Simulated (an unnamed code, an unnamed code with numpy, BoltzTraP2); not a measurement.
# GeCl2 (invented, CdI2 type): polar coupling, polarons and model mobilities

Wanted: Fröhlich constants, polaron energies and a first estimate of mobilities in GeCl2 (invented, CdI2 type). The cell was relaxed beforehand at this level; its volume lies 15.9 % over that of the starting entry.

Calculated with the unnamed code; DFT PBEsol, scalar-relativistic, plane waves, PAW.

This is a report of a sequence of runs, with most program output left out.

## 1. Set-up

Symmetry: P-3m1, No. 164, trigonal system. Conventional cell: a = 3.851 Å, b = 3.851 Å, c = 6.280 Å, α = 90.00°, β = 90.00°, γ = 120.00°. Nearest to Ge lie 6 Cl at 2.66 Å. Nearest to Cl lie 3 Ge at 2.66 Å. Farther neighbours and most contacts between anions are not listed.

## 2. Tight relaxation

The runs that follow take small differences, which need a base closer to rest than an ordinary relaxation gives.

The input, input.yaml:

```yaml
crystal:
  lattice:
    - [3.8514637634, 0.0, 0.0]
    - [-1.9257318817, 3.3354654608, 0.0]
    - [0.0, 0.0, 6.2804608087]
  atoms:
    - { symbol: Ge, position: [0.0, 0.0, 0.0] }
    - { symbol: Cl, position: [0.3333333333, 0.6666666667, 0.2337975152] }
    - { symbol: Cl, position: [0.6666666667, 0.3333333333, 0.7662024848] }
kpoints:
  mp_grid: { grid: [9, 9, 6] }
hamiltonian:
  xc: pbesol
scf:
  occupations: { method: fixed }
output:
  forces: true
  stress: true
  eigenvalues: true
relax:
  adjacent_minimum: "off"
  f_tol: 0.001
  max_steps: 60
  cell: { stress_tol: 0.01 }
```

Started as:

```console
> dft run input.yaml --threads 2 --pin off --max-ram 5120MiB --backend cpu --events-out ev --progress --plain --runs-dir out
```

The job ended after 9.3 s (2 threads of Arm Neoverse V2, shared host; peak memory 0.39 GiB).

Little changed from the start: no atom moved by 0.005 Å and no cell edge by 0.1 %.

Numbers from this step:

```yaml
free_energy: -6377.3692 eV
pressure: 0.002054 GPa
energy_per_atom: -2125.7897 eV
volume_per_atom: 26.91 Å³
vbm_k: 0.3333, 0.3333, -0.5
cbm_k: 0, 0, -0.5
gap_on_the_ground_state_mesh: 2.349 eV
direct_gap_on_the_ground_state_mesh: 2.743 eV
```

## 3. Effective masses

Central differences along 13 directions give the curvature at each extremum. Two step lengths are used, which the caption names.

The input, input.yaml:

```yaml
crystal:
  lattice:
    - [3.8521394592, 0.0, 0.0]
    - [-1.9260697296, 3.3360506306, 0.0]
    - [0.0, 0.0, 6.2810693969]
  atoms:
    - { symbol: Ge, position: [0.0, 0.0, 0.0] }
    - { symbol: Cl, position: [0.3333333333, 0.6666666667, 0.2336128211] }
    - { symbol: Cl, position: [0.6666666667, 0.3333333333, 0.7663871789] }
kpoints:
  mp_grid: { grid: [9, 9, 6] }
hamiltonian:
  xc: pbesol
scf:
  occupations: { method: gaussian, width: 0.01 }
  n_extra_bands: 9
output:
  eigenvalues: true
  eigenstates:
    kpoints:
      - [0.0, 0.0, -0.5]
      - [0.004904696, -0.002452348, -0.5]
      - [0.0, 0.004247592, -0.5]
      - [0.0, 0.0, -0.492002694]
      - [0.003468144, 0.001269429, -0.5]
      - [0.003468144, -0.004737573, -0.5]
      - [0.003468144, -0.001734072, -0.494345051]
      - [0.003468144, -0.001734072, -0.505654949]
      [... 151 more points cut here ...]
checkpoint:
  read: start.run
  write: ck
  compress: false
  write_wavefunctions: false
  write_every: 100000
```

Elapsed: 5.8 s, on 2 threads; peak memory 0.39 GiB.

Numbers from this step:

```yaml
gap: 2.349 eV
least_direct_gap_at_the_extrema: 2.743 eV
```

Principal masses from central differences at 0.008 and 0.03 1/Å; none where several bands meet, where no mass tensor could be fitted or where the gap at the point is too small for a parabola; further search points (duplicates, points on the flank of a listed extremum, points without a mass tensor) are left out. Band extrema:

```csv
band,point,k1,k2,k3,valleys in the zone,degeneracy,E - E_VBM (eV),direct gap there (eV),m1 (m_e),m2 (m_e),m3 (m_e),DOS mass of one valley (m_e),conductivity mass (m_e),non-parabolicity (1/eV)
conduction,A,0,0,-0.5,1,1,2.349,2.743,0.345,0.345,2.73,0.688,0.487,-
valence,H,0.3333,0.3333,-0.5,2,1,0,4.276,1.25,1.25,1.73,1.39,1.38,-
```

The refined gap is 2.349 eV, within a few meV of the value on the ground-state mesh.

## 4. Deformation potentials

Levels of different cells share no zero. Differences between bands need none; single edges are taken against the potential at the nuclei and a deep semicore band.

This step: DFT PBEsol, scalar-relativistic, plane waves, PAW (unnamed code with numpy post-processing).

This step gave:

```yaml
conduction_volume_potential: -1.638 eV, from the deepest semicore band
valence_volume_potential: 0.292 eV, from the deepest semicore band
longitudinal_constants: 41.7, 41.7, 3.6 GPa, along x, y and z of the run's Cartesian frame, ions relaxed
modulus_for_uniform_scaling_voigt: 12.7 GPa
bulk_modulus: 3.5 GPa
volume_deformation_potential_of_the_gap: -1.929 eV, dE_gap/dlnV
```

Central differences at +-0.005; hydro per unit volume strain; mean over a degenerate set; potential at the nuclei: smooth potential under a Gaussian of 0.2 Å, mean over atoms; neither reference gives absolute potentials. Deformation, by row:

```csv
strain,band,point,kx (Å⁻¹),ky (Å⁻¹),kz (Å⁻¹),"dE/d(strain), from the electrostatic potential at the nuclei (eV)",the same from the deepest semicore band (eV),lowest branch less the mean (eV),highest branch less the mean (eV)
hydro,conduction,A,0,0,-0.5,-2.678,-1.638,-,-
hydro,valence,H,-1.087,0,-0.5,-0.749,0.292,-,-
xx,conduction,A,0,0,-0.5,-4.154,-2.686,-,-
xx,valence,H,-1.087,0,-0.5,-0.475,0.993,-,-
zz,conduction,A,0,0,-0.5,0.244,0.369,-,-
zz,valence,H,-1.087,0,-0.5,-1.2,-1.076,-,-
```

One per cent more volume, by uniform scaling, moves the gap of 2.35 eV by -19 meV.

## 5. Zone-centre phonons and dielectric response

Polar scattering is set by the two dielectric constants and the longitudinal optical modes, which linear response at the zone centre gives.

This step: DFT PBEsol, scalar-relativistic, plane waves, PAW (unnamed code).

input.yaml, the sections that differ from step 3:

```yaml
scf:
  occupations: { method: fixed }
output:
  eigenvalues: true
phonons:
  method: dfpt
  dielectric: true
  rigid_motions: translations
# crystal, kpoints, hamiltonian: as in step 3
# checkpoint: removed
```

The job ended after 2 min (2 threads; peak memory 1.1 GiB).

Numbers from this step:

| Item | Value |
| --- | --- |
| point group | -3m |

ε∞:

```
5.18 0.00 0.00
0.00 5.18 0.00
0.00 0.00 3.09
```

ε₀ (ions relaxed, fixed cell):

```
120.6   0.0   0.0
  0.0 120.6   0.0
  0.0   0.0   3.6
```

Born charge (rows field, columns displacement) (e), principal values of the symmetric part by kind of site:

```csv
atom,atoms with these values,low,middle,high,mean
Ge1,1,1.35,4.25,4.25,3.28
Cl2,2,-2.12,-2.12,-0.68,-1.64
```

In full for Cl2:

```
-2.12  0.00  0.00
 0.00 -2.12  0.00
 0.00  0.00 -0.68
```

Transverse modes. Lines of the infrared spectrum (strongest = 100):

```csv
position (cm⁻¹),label,"IR intensity ((D/A)^2/amu), degenerate modes summed, relative"
52,Eu,100
159,Eg,0.0
197,A1g,0.0
238,A2u,5.1
```

No LO-TO term; unit eigenvectors of the mass-weighted matrix. Modes at Γ, with each element's share of the kinetic energy:

```csv
mode,frequency (cm⁻¹),symmetry,Ge %,Cl %
1,0.0,-,51,49
2,0.0,-,51,49
3,0.0,-,51,49
4,51.5,Eu,49,51
5,51.5,Eu,49,51
6,159.1,Eg,0,100
7,159.1,Eg,0,100
8,197.2,A1g,0,100
9,238.5,A2u,49,51
```

Displacements in mode 5 (51.5 cm⁻¹), the largest set to 1:
```
Ge1  0.00  0.98  0.00
Cl2  0.00 -1.00  0.00
Cl3  0.00 -1.00  0.00
```

Displacements in mode 8 (197.2 cm⁻¹), the largest set to 1:
```
Ge1  0.00  0.00  0.00
Cl2  0.00  0.00 -1.00
Cl3  0.00  0.00  1.00
```

The ions raise the dielectric constant from 4.48 to 81.6, as means over the axes. At Γ itself the modes leave out the LO-TO term; with it the longitudinal polar modes lie above their transverse partners.

## 6. Models fed with these numbers

The masses and dielectric data now enter closed formulas: Feynman's polaron for polar coupling.

This step: DFT PBEsol, scalar-relativistic, plane waves, PAW (unnamed code with numpy post-processing).

Numbers from this step:

```yaml
electron_hydrogenic_level: 0.995 meV, effective-mass donor or acceptor, conductivity mass and static constant
electron_bohr_radius: 88.7 Å
hole_hydrogenic_level: 2.81 meV, effective-mass donor or acceptor, conductivity mass and static constant
hole_bohr_radius: 31.3 Å
wannier_exciton_binding: 244, 0.735 meV, with eps_inf and with eps_static
```

Isotropic Froehlich model, one effective LO mode; binding, v, w, mass and radius near 0 K, while the mobility takes v and w at 300 K. Polarons, by row:

```csv
carrier,Froehlich alpha,alpha hw (meV),Feynman binding energy (meV),v,w,model mass v²/w² (band masses),radius (Å),Hellwarth mobility at 300 K (cm²/Vs)
electron,3.65,114,121,3.54,2.38,2.21,16.6,9.52
hole,5.2,162,179,4.13,2.03,4.15,9.15,1.53
```

Polar modes alone. Table of electron mobility, Hellwarth polaron by temperature:

```csv
temperature (K),"electron mobility, Hellwarth polaron (cm²/Vs)"
100,54.5
150,21.4
200,14
300,9.52
400,7.99
500,7.2
700,6.31
```

Polar modes alone. Hole mobility, Hellwarth polaron against temperature:

```csv
temperature (K),"hole mobility, Hellwarth polaron (cm²/Vs)"
100,8.88
150,3.34
200,2.16
300,1.53
400,1.35
500,1.27
700,1.18
```

Formulas: α = (e²/4πε₀ħ)(1/ε∞ − 1/ε₀)√(m/2ħω) with the density-of-states mass of one valley; Feynman's variational v and w at temperature (Ōsaka), with Hellwarth's mobility on the conductivity mass; acoustic rate ∝ D² kT g(E)/C; Brooks–Herring impurities; elastic rates added at each energy, and the polar term solved with its in-scattering on Rode's ladder of energies E ± ħω; hydrogenic level 13.6 eV · m/ε₀² on the conductivity mass.

The models took:

| Quantity | Value |
| --- | --- |
| masses from | DFT PBEsol, scalar-relativistic, plane waves, PAW  |
| coupling from | DFT PBEsol, scalar-relativistic, plane waves, PAW  |
| ε∞ | 4.482  |
| ε static | 81.61  |
| LO energy | 31.24 meV, effective (Hellwarth-Biaggio B) |
| longitudinal modulus | 29 GPa |
| potential reference | deepest semicore band  |
| electron DOS mass | 0.688 m_e, one valley and band |
| electron conductivity mass | 0.487 m_e |
| electron valleys or bands | 1  |
| hole DOS mass | 1.39 m_e, one valley and band |
| hole conductivity mass | 1.38 m_e |
| hole valleys or bands | 2  |

## 7. Results

- electron polaron: α = 3.65, binding 121 meV, Hellwarth mobility (polar modes) 9.52 cm²/Vs at 300 K
- hole polaron: α = 5.2, binding 179 meV, Hellwarth mobility (polar modes) 1.53 cm²/Vs at 300 K
- electron hydrogenic level: 0.995 meV, effective-mass donor or acceptor, conductivity mass and static constant
- electron bohr radius: 88.7 Å
- hole hydrogenic level: 2.81 meV, effective-mass donor or acceptor, conductivity mass and static constant
- hole bohr radius: 31.3 Å
- Wannier exciton binding: 244, 0.735 meV, with eps_inf and with eps_static

Both carriers couple with intermediate strength, and form large polarons of raised mass. No relaxation-time mobility is given for the electron: its polar coupling is too strong for a scattering picture. No relaxation-time mobility is given for the hole: its polar coupling is too strong for a scattering picture. The continuum model cannot tell whether a carrier traps itself on a few atoms, as holes do in many halides and oxides. The masses differ strongly by direction, which one averaged mobility hides. These are closed-form models on parabolic, isotropic bands, good for trends. They leave out intervalley, optical deformation and piezoelectric scattering, so where polar coupling is weak the mobilities can be several times too high, for holes up to ten times. Semilocal functionals usually give gaps that are too small, and light masses that are too light along with them. Spin–orbit coupling is left out, which can shift and split bands of the heavier elements. The structure was built on a prototype and is not known to exist; its stability against other structures was not tested. If the crystal is layered, the relaxed spacing and all that follows from it lack the dispersion forces that bind the layers.

[Launcher and loader lines and one remark on files are left out of these logs.]

[Logs are printed without paths, hosts, clocks, repeated set-up lines and the standing remarks that a program may print on its own settings, such as how far it seeks lower states.]

[Hosts, paths, dates, database ids (printed as entryN), source tags and the programs' standing remarks are cut or masked in the printed files.]
